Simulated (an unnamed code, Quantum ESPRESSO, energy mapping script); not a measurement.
# CrTe in the rock-salt structure: exchange couplings from total energies

Wanted: the magnetic order of CrTe in the rock-salt structure, its couplings and an estimate of its ordering temperature, by LDA+U (3.15 eV), QE, GBRV.

Main program and level: Quantum ESPRESSO 7.5; LDA with U = 3.15 eV on Cr d, ortho-atomic projectors; plane waves, U on orthogonalised atomic orbitals unless named otherwise, collinear spin, no spin–orbit coupling.

### 1. The starting structure

The structure is cubic, space group Fm-3m (No. 225). Conventional cell: a = 5.752 Å, b = 5.752 Å, c = 5.752 Å, α = 90.00°, β = 90.00°, γ = 90.00°. Nearest to Cr lie 6 Te at 2.88 Å. Te has 6 Cr at 2.88 Å nearest. rocksalt prototype, lattice guessed from radii. Farther neighbours and most contacts between anions are not listed.

This cell was built for the study (rocksalt prototype, lattice guessed from radii), not taken from an experiment; the compound need not form in this structure.

The cell was relaxed beforehand in the unnamed code under PBEsol with U = 3.68 eV on Cr d, ortho-atomic projectors, from parallel moments.

The U corrects the self-interaction that lets semilocal functionals spread d and f electrons too far. Its value here is typed, not computed. These runs use Quantum ESPRESSO.

### 2. Order 1: parallel, cell A of 4 atoms

Each cell gets its own parallel run on the same mesh, so that most of the mesh error cancels in the differences.

The potential files are GBRV's for LDA; pw.x takes the functional from them.

File pw.in:

```
&control
  calculation = 'scf'
  prefix = 'pw'
  outdir = './tmp/'
  pseudo_dir = './pseudo/'
  verbosity = 'low'
/
&system
  ibrav = 0
  nat = 4
  ntyp = 2
  ecutwfc = 45
  ecutrho = 360
  nbnd = 35
  occupations = 'smearing'
  smearing = 'fd'
  degauss = 0.00367493
  nspin = 2
  starting_magnetization(1) = 0.2143
/
&electrons
  conv_thr = 1.0e-08
  electron_maxstep = 120
  mixing_beta = 0.3
  mixing_mode = 'plain'
/
ATOMIC_SPECIES
  Cr 51.9961 Cr.upf
  Te 127.6000 Te.upf
CELL_PARAMETERS angstrom
  0.00000000 -2.87601609 -2.87601609
  -2.87601609 0.00000000 -2.87601609
  2.87601609 2.87601609 -5.75203218
ATOMIC_POSITIONS crystal
  Cr 0.50000000 0.50000000 0.50000000
  Cr 0.00000000 0.00000000 0.00000000
  Te 0.75000000 0.75000000 0.75000000
  Te 0.25000000 0.25000000 0.25000000
K_POINTS automatic
  10 10 10 0 0 0
HUBBARD {ortho-atomic}
U Cr-3d 3.15
```

On the command line:

```
$ OMP_NUM_THREADS=1 mpirun -n 8 pw.x -nk 8 -in pw.in > pw.out
```

The program printed:

```text
Program PWSCF v.7.5 starts
[...]
unit-cell volume          =     642.1412 (a.u.)^3
     number of atoms/cell      =            4
[...]
number of electrons       =        40.00
     number of Kohn-Sham states=           35
     kinetic-energy cutoff     =      45.0000  Ry
     charge density cutoff     =     360.0000  Ry
     scf convergence threshold =      1.0E-08
[...]
Exchange-correlation= SLA  PZ   NOGX NOGC
[...]
Hubbard projectors: ortho-atomic
     Hubbard parameters of DFT+U (Dudarev formulation) in eV:
[...]
atomic species   magnetization
[...]
12 Sym. Ops., with inversion, found
[...]
number of k points=   116  Fermi-Dirac smearing, width (Ry)=  0.0037
[...]
Number of occupied Hubbard levels =    6.8000
     Atomic wfc used for Hubbard projectors are orthogonalized
[...]
iteration #  1     ecut=    45.00 Ry     beta= 0.30
[...]
Number of occupied Hubbard levels =    7.6629
[...]
total energy              =    -403.25405660 Ry
     estimated scf accuracy    <       1.76824206 Ry
     total magnetization       =     7.57 Bohr mag/cell
     absolute magnetization    =     7.64 Bohr mag/cell
     iteration #  2     ecut=    45.00 Ry     beta= 0.30
[...]
total energy              =    -403.70748226 Ry
     estimated scf accuracy    <       0.39637395 Ry
     total magnetization       =     8.05 Bohr mag/cell
     absolute magnetization    =     8.82 Bohr mag/cell
     iteration #  3     ecut=    45.00 Ry     beta= 0.30
[...]
total energy              =    -403.77172698 Ry
     estimated scf accuracy    <       0.04520312 Ry
     total magnetization       =     8.00 Bohr mag/cell
     absolute magnetization    =     8.62 Bohr mag/cell
     iteration #  4     ecut=    45.00 Ry     beta= 0.30
[...]
total energy              =    -403.78263994 Ry
     estimated scf accuracy    <       0.01041778 Ry
     total magnetization       =     8.00 Bohr mag/cell
     absolute magnetization    =     8.80 Bohr mag/cell
     iteration #  5     ecut=    45.00 Ry     beta= 0.30
[...]
total energy              =    -403.78395776 Ry
     estimated scf accuracy    <       0.00089532 Ry
     total magnetization       =     8.00 Bohr mag/cell
     absolute magnetization    =     8.93 Bohr mag/cell
     iteration #  6     ecut=    45.00 Ry     beta= 0.30
[...]
total energy              =    -403.78409417 Ry
     estimated scf accuracy    <       0.00134044 Ry
     total magnetization       =     8.00 Bohr mag/cell
     absolute magnetization    =     8.97 Bohr mag/cell
     iteration #  7     ecut=    45.00 Ry     beta= 0.30
[...]
total energy              =    -403.78425331 Ry
     estimated scf accuracy    <       0.00007294 Ry
     total magnetization       =     8.00 Bohr mag/cell
     absolute magnetization    =     8.99 Bohr mag/cell
     iteration #  8     ecut=    45.00 Ry     beta= 0.30
[...]
total energy              =    -403.78426581 Ry
     estimated scf accuracy    <       0.00002044 Ry
     total magnetization       =     8.00 Bohr mag/cell
     absolute magnetization    =     9.01 Bohr mag/cell
     iteration #  9     ecut=    45.00 Ry     beta= 0.30
[...]
total energy              =    -403.78426954 Ry
     estimated scf accuracy    <       0.00000017 Ry
     total magnetization       =     8.00 Bohr mag/cell
     absolute magnetization    =     9.01 Bohr mag/cell
     iteration # 10     ecut=    45.00 Ry     beta= 0.30
[...]
total energy              =    -403.78426979 Ry
     estimated scf accuracy    <       0.00000007 Ry
     total magnetization       =     8.00 Bohr mag/cell
     absolute magnetization    =     9.01 Bohr mag/cell
     iteration # 11     ecut=    45.00 Ry     beta= 0.30
[...]
total energy              =    -403.78426981 Ry
     estimated scf accuracy    <       0.00000002 Ry
     total magnetization       =     8.00 Bohr mag/cell
     absolute magnetization    =     9.01 Bohr mag/cell
     iteration # 12     ecut=    45.00 Ry     beta= 0.30
[...]
Magnetic moment per site  (integrated on atomic sphere of radius R)
     atom   1 (R=0.292)  charge= 12.6748  magn=  3.9308
     atom   2 (R=0.292)  charge= 12.6746  magn=  3.9307
     atom   3 (R=0.292)  charge=  3.6796  magn= -0.2086
     atom   4 (R=0.292)  charge=  3.6796  magn= -0.2086
     End of self-consistent calculation
     =================== HUBBARD OCCUPATIONS ===================
     ------------------------ ATOM    1 ------------------------
     Tr[ns(  1)] (up, down, total) =   4.41567  0.20818  4.62384
     Atomic magnetic moment for atom   1 =   4.20749
     SPIN  1
     eigenvalues:
       0.758  0.758  0.967  0.967  0.967
     eigenvectors (columns):
      -0.343 -0.939  0.000 -0.001 -0.000
       0.000  0.000  0.577 -0.206 -0.790
      -0.000  0.000  0.577 -0.582  0.573
      -0.939  0.343 -0.000  0.000 -0.001
      -0.000 -0.000  0.577  0.787  0.217
     occupation matrix ns (before diag.):
       0.758  0.000  0.000 -0.000 -0.000
       0.000  0.967 -0.000  0.000 -0.000
       0.000 -0.000  0.967 -0.000 -0.000
      -0.000  0.000 -0.000  0.758 -0.000
[...]
SPIN  2
     eigenvalues:
[...]
eigenvectors (columns):
[...]
occupation matrix ns (before diag.):
[...]
------------------------ ATOM    2 ------------------------
     Tr[ns(  2)] (up, down, total) =   4.41567  0.20818  4.62385
     Atomic magnetic moment for atom   2 =   4.20750
     SPIN  1
     eigenvalues:
[...]
eigenvectors (columns):
[...]
occupation matrix ns (before diag.):
[...]
SPIN  2
     eigenvalues:
[...]
eigenvectors (columns):
[...]
occupation matrix ns (before diag.):
       0.079 -0.000 -0.000  0.000  0.000
      -0.000  0.017 -0.000 -0.000 -0.000
      -0.000 -0.000  0.017  0.000 -0.000
       0.000 -0.000  0.000  0.079 -0.000
       0.000 -0.000 -0.000 -0.000  0.017
     Number of occupied Hubbard levels =    9.2477
     Number of k-points >= 100: set verbosity='high' to print the bands.
     the Fermi energy is     8.6886 ev
!    total energy              =    -403.78426981 Ry
     estimated scf accuracy    <          7.2E-10 Ry
     smearing contrib. (-TS)   =      -0.00093372 Ry
     internal energy E=F+TS    =    -403.78333609 Ry
     The total energy is F=E-TS. E is the sum of the following terms:
     one-electron contribution =    -228.72683658 Ry
     hartree contribution      =     127.86008871 Ry
     xc contribution           =     -73.66887019 Ry
     ewald contribution        =    -229.40018865 Ry
     Hubbard energy            =       0.15247062 Ry
     total magnetization       =     8.00 Bohr mag/cell
     absolute magnetization    =     9.01 Bohr mag/cell
     convergence has been achieved in  12 iterations
=------------------------------------------------------------------------------=
   JOB DONE.
=------------------------------------------------------------------------------=
```

Run time: 61 s. Hardware: 8 MPI ranks of Arm Neoverse V2, shared host; peak memory 1.4 GiB.

Spin moment in the sphere by atom:

```csv
atom,spin moment in the sphere (μB)
Cr1,3.93
Cr2,3.93
Te3,-0.21
Te4,-0.21
```

The run ends ferromagnetic.

### 3. Order 2: compensated +−, cell A of 4 atoms

This order reverses 6 of the 12 neighbours at 4.07 Å, 6 of the 6 neighbours at 5.75 Å and 12 of the 24 neighbours at 7.04 Å, counted for an average magnetic atom.

Changes to pw.in since step 2:

```diff
@@ -10,6 +10,6 @@
   nat = 4
-  ntyp = 2
+  ntyp = 3
   ecutwfc = 45
   ecutrho = 360
-  nbnd = 35
+  nbnd = 31
   occupations = 'smearing'
@@ -19,2 +19,3 @@
   starting_magnetization(1) = 0.2143
+  starting_magnetization(2) = -0.2143
 /
@@ -27,3 +28,4 @@
 ATOMIC_SPECIES
-  Cr 51.9961 Cr.upf
+  Cr1 51.9961 Cr.upf
+  Cr2 51.9961 Cr.upf
   Te 127.6000 Te.upf
@@ -34,4 +36,4 @@
 ATOMIC_POSITIONS crystal
-  Cr 0.50000000 0.50000000 0.50000000
-  Cr 0.00000000 0.00000000 0.00000000
+  Cr1 0.50000000 0.50000000 0.50000000
+  Cr2 0.00000000 0.00000000 0.00000000
   Te 0.75000000 0.75000000 0.75000000
@@ -41,2 +43,3 @@
 HUBBARD {ortho-atomic}
-U Cr-3d 3.15
+U Cr1-3d 3.15
+U Cr2-3d 3.15
```

The program printed:

```text
[banner, memory and clock lines left out]
Program PWSCF v.7.5 starts
[...]
unit-cell volume          =     642.1412 (a.u.)^3
     number of atoms/cell      =            4
[...]
number of electrons       =        40.00
     number of Kohn-Sham states=           31
     kinetic-energy cutoff     =      45.0000  Ry
     charge density cutoff     =     360.0000  Ry
     scf convergence threshold =      1.0E-08
[...]
Exchange-correlation= SLA  PZ   NOGX NOGC
[...]
Hubbard projectors: ortho-atomic
     Hubbard parameters of DFT+U (Dudarev formulation) in eV:
[...]
atomic species   magnetization
[...]
12 Sym. Ops., with inversion, found
[...]
number of k points=   116  Fermi-Dirac smearing, width (Ry)=  0.0037
[...]
Number of occupied Hubbard levels =    6.8000
     Atomic wfc used for Hubbard projectors are orthogonalized
[...]
iteration #  1     ecut=    45.00 Ry     beta= 0.30
[...]
Number of occupied Hubbard levels =    7.5146
[...]
total energy              =    -403.15240284 Ry
     estimated scf accuracy    <       1.94189265 Ry
     total magnetization       =    -0.00 Bohr mag/cell
     absolute magnetization    =     6.91 Bohr mag/cell
     iteration #  2     ecut=    45.00 Ry     beta= 0.30
[...]
total energy              =    -403.64938130 Ry
     estimated scf accuracy    <       0.48288044 Ry
     total magnetization       =     0.00 Bohr mag/cell
     absolute magnetization    =     8.45 Bohr mag/cell
     iteration #  3     ecut=    45.00 Ry     beta= 0.30
[...]
total energy              =    -403.72113769 Ry
     estimated scf accuracy    <       0.05057128 Ry
     total magnetization       =    -0.00 Bohr mag/cell
     absolute magnetization    =     8.28 Bohr mag/cell
[...]
total energy              =    -403.73733884 Ry
[...]
iteration # 11     ecut=    45.00 Ry     beta= 0.30
[...]
total energy              =    -403.73733892 Ry
     estimated scf accuracy    <       0.00000002 Ry
     total magnetization       =    -0.00 Bohr mag/cell
     absolute magnetization    =     8.72 Bohr mag/cell
     iteration # 12     ecut=    45.00 Ry     beta= 0.30
[...]
Magnetic moment per site  (integrated on atomic sphere of radius R)
     atom   1 (R=0.292)  charge= 12.6665  magn=  3.9209
     atom   2 (R=0.292)  charge= 12.6663  magn= -3.9208
     atom   3 (R=0.292)  charge=  3.6777  magn= -0.0000
     atom   4 (R=0.292)  charge=  3.6777  magn= -0.0000
     End of self-consistent calculation
     =================== HUBBARD OCCUPATIONS ===================
     ------------------------ ATOM    1 ------------------------
     Tr[ns(  1)] (up, down, total) =   4.40853  0.19774  4.60628
     Atomic magnetic moment for atom   1 =   4.21079
     SPIN  1
     eigenvalues:
       0.752  0.752  0.968  0.969  0.969
     eigenvectors (columns):
      -0.004 -1.000  0.000 -0.003 -0.001
       0.002  0.001  0.577 -0.192 -0.794
[...]
occupation matrix ns (before diag.):
[...]
SPIN  2
     eigenvalues:
[...]
eigenvectors (columns):
[...]
occupation matrix ns (before diag.):
[...]
------------------------ ATOM    2 ------------------------
     Tr[ns(  2)] (up, down, total) =   0.19774  4.40851  4.60625
     Atomic magnetic moment for atom   2 =  -4.21078
     SPIN  1
     eigenvalues:
[...]
eigenvectors (columns):
[...]
occupation matrix ns (before diag.):
[...]
SPIN  2
     eigenvalues:
[...]
eigenvectors (columns):
[...]
occupation matrix ns (before diag.):
[...]
-0.000  0.000 -0.000  0.752 -0.000
      -0.000 -0.000 -0.000 -0.000  0.968
     Number of occupied Hubbard levels =    9.2125
     Number of k-points >= 100: set verbosity='high' to print the bands.
     the Fermi energy is     8.8820 ev
!    total energy              =    -403.73733893 Ry
     estimated scf accuracy    <          5.9E-09 Ry
     smearing contrib. (-TS)   =      -0.00287746 Ry
     internal energy E=F+TS    =    -403.73446146 Ry
     The total energy is F=E-TS. E is the sum of the following terms:
     one-electron contribution =    -228.63576151 Ry
     hartree contribution      =     127.81533664 Ry
     xc contribution           =     -73.66472564 Ry
     ewald contribution        =    -229.40018865 Ry
     Hubbard energy            =       0.15087769 Ry
     total magnetization       =     0.00 Bohr mag/cell
     absolute magnetization    =     8.72 Bohr mag/cell
     convergence has been achieved in  12 iterations
```

Wall time 57 s (8 MPI ranks); peak memory 1.4 GiB; 7.5 min of CPU time.

Spin moment in the sphere by atom:

```csv
atom,spin moment in the sphere (μB)
Cr1,3.92
Cr2,-3.92
Te3,0.00
Te4,0.00
```

The run ends antiferromagnetic, 325.88 meV a magnetic atom above the parallel order of its cell (energies taken at zero occupation width, not the printed F).

### 4. Parallel start in cell B (4 atoms)

A new cell needs its own zero of energy.

This run holds the same structure in another cell (c 7.045 → 5.752 Å, α 73.2 → 90.0°, β 73.2 → 90.0°, γ 60.0 → 90.0°).

File pw.in:

```
&control
  calculation = 'scf'
  prefix = 'pw'
  outdir = './tmp/'
  pseudo_dir = './pseudo/'
  verbosity = 'low'
/
&system
  ibrav = 0
  nat = 4
  ntyp = 2
  ecutwfc = 45
  ecutrho = 360
  nbnd = 35
  occupations = 'smearing'
  smearing = 'fd'
  degauss = 0.00367493
  nspin = 2
  starting_magnetization(1) = 0.2143
/
&electrons
  conv_thr = 1.0e-08
  electron_maxstep = 120
  mixing_beta = 0.3
  mixing_mode = 'plain'
/
ATOMIC_SPECIES
  Cr 51.9961 Cr.upf
  Te 127.6000 Te.upf
CELL_PARAMETERS angstrom
  0.00000000 -2.87601609 -2.87601609
  0.00000000 2.87601609 -2.87601609
  5.75203218 0.00000000 0.00000000
ATOMIC_POSITIONS crystal
  Cr 0.50000000 0.50000000 0.50000000
  Cr 0.00000000 0.00000000 0.00000000
  Te 0.50000000 0.50000000 0.00000000
  Te 0.00000000 0.00000000 0.50000000
K_POINTS automatic
  8 8 6 0 0 0
HUBBARD {ortho-atomic}
U Cr-3d 3.15
```

The program printed:

```text
[banner, memory and clock lines left out]
Program PWSCF v.7.5 starts
[...]
unit-cell volume          =     642.1412 (a.u.)^3
     number of atoms/cell      =            4
[...]
number of electrons       =        40.00
     number of Kohn-Sham states=           35
     kinetic-energy cutoff     =      45.0000  Ry
     charge density cutoff     =     360.0000  Ry
[...]
The total energy is F=E-TS. E is the sum of the following terms:
     one-electron contribution =    -228.72970675 Ry
     hartree contribution      =     127.86248130 Ry
     xc contribution           =     -73.66847589 Ry
     ewald contribution        =    -229.40018865 Ry
     Hubbard energy            =       0.15239869 Ry
     total magnetization       =     8.00 Bohr mag/cell
     absolute magnetization    =     9.02 Bohr mag/cell
     convergence has been achieved in  13 iterations
[key lines of the parts left out:]
!    total energy              =    -403.78442363 Ry
the Fermi energy is     8.6913 ev
```

The job ended after 31 s (8 MPI ranks; peak memory 1.2 GiB; 4.1 min of CPU time).

The run ends ferromagnetic. For each magnetic atom its energy differs from the parallel run of the first cell by -1.05 meV, an error that one common reference would have brought in.

### 5. Order 4: compensated +−, cell B of 4 atoms

This order reverses 8 of the 12 neighbours at 4.07 Å, 0 of the 6 neighbours at 5.75 Å and 16 of the 24 neighbours at 7.04 Å, counted for an average magnetic atom.

Changes to pw.in since step 4:

```diff
@@ -10,6 +10,6 @@
   nat = 4
-  ntyp = 2
+  ntyp = 3
   ecutwfc = 45
   ecutrho = 360
-  nbnd = 35
+  nbnd = 31
   occupations = 'smearing'
@@ -19,2 +19,3 @@
   starting_magnetization(1) = 0.2143
+  starting_magnetization(2) = -0.2143
 /
@@ -27,3 +28,4 @@
 ATOMIC_SPECIES
-  Cr 51.9961 Cr.upf
+  Cr1 51.9961 Cr.upf
+  Cr2 51.9961 Cr.upf
   Te 127.6000 Te.upf
@@ -34,4 +36,4 @@
 ATOMIC_POSITIONS crystal
-  Cr 0.50000000 0.50000000 0.50000000
-  Cr 0.00000000 0.00000000 0.00000000
+  Cr1 0.50000000 0.50000000 0.50000000
+  Cr2 0.00000000 0.00000000 0.00000000
   Te 0.50000000 0.50000000 0.00000000
@@ -41,2 +43,3 @@
 HUBBARD {ortho-atomic}
-U Cr-3d 3.15
+U Cr1-3d 3.15
+U Cr2-3d 3.15
```

The program printed:

```text
[banner, memory and clock lines left out]
Program PWSCF v.7.5 starts
[...]
unit-cell volume          =     642.1412 (a.u.)^3
     number of atoms/cell      =            4
[...]
number of electrons       =        40.00
     number of Kohn-Sham states=           31
     kinetic-energy cutoff     =      45.0000  Ry
     charge density cutoff     =     360.0000  Ry
[...]
The total energy is F=E-TS. E is the sum of the following terms:
     one-electron contribution =    -228.70095938 Ry
     hartree contribution      =     127.83459614 Ry
     xc contribution           =     -73.66333676 Ry
     ewald contribution        =    -229.40018865 Ry
     Hubbard energy            =       0.15255937 Ry
     total magnetization       =     0.00 Bohr mag/cell
     absolute magnetization    =     8.74 Bohr mag/cell
     convergence has been achieved in  13 iterations
[key lines of the parts left out:]
!    total energy              =    -403.77831289 Ry
the Fermi energy is     8.6450 ev
```

It took 29 s on 8 MPI ranks; peak memory 1.2 GiB; 3.9 min of CPU time.

The run ends antiferromagnetic, 41.74 meV a magnetic atom above the parallel order of its cell (energies taken at zero occupation width, not the printed F).

[end of part 1 of 2]

[Logs and program files are shortened in this print: banners, set-up blocks, solver, clock and traceback lines can be left out without a mark of their own.]

[Logs are printed without paths, hosts, clocks, repeated set-up lines and the standing remarks that a program may print on its own settings, such as how far it seeks lower states.]

[Hosts, paths, dates, database ids (printed as entryN), source tags and the programs' standing remarks are cut or masked in the printed files.]

[Where a cell is said to come from a database of computed structures, the database is the Materials Project.]
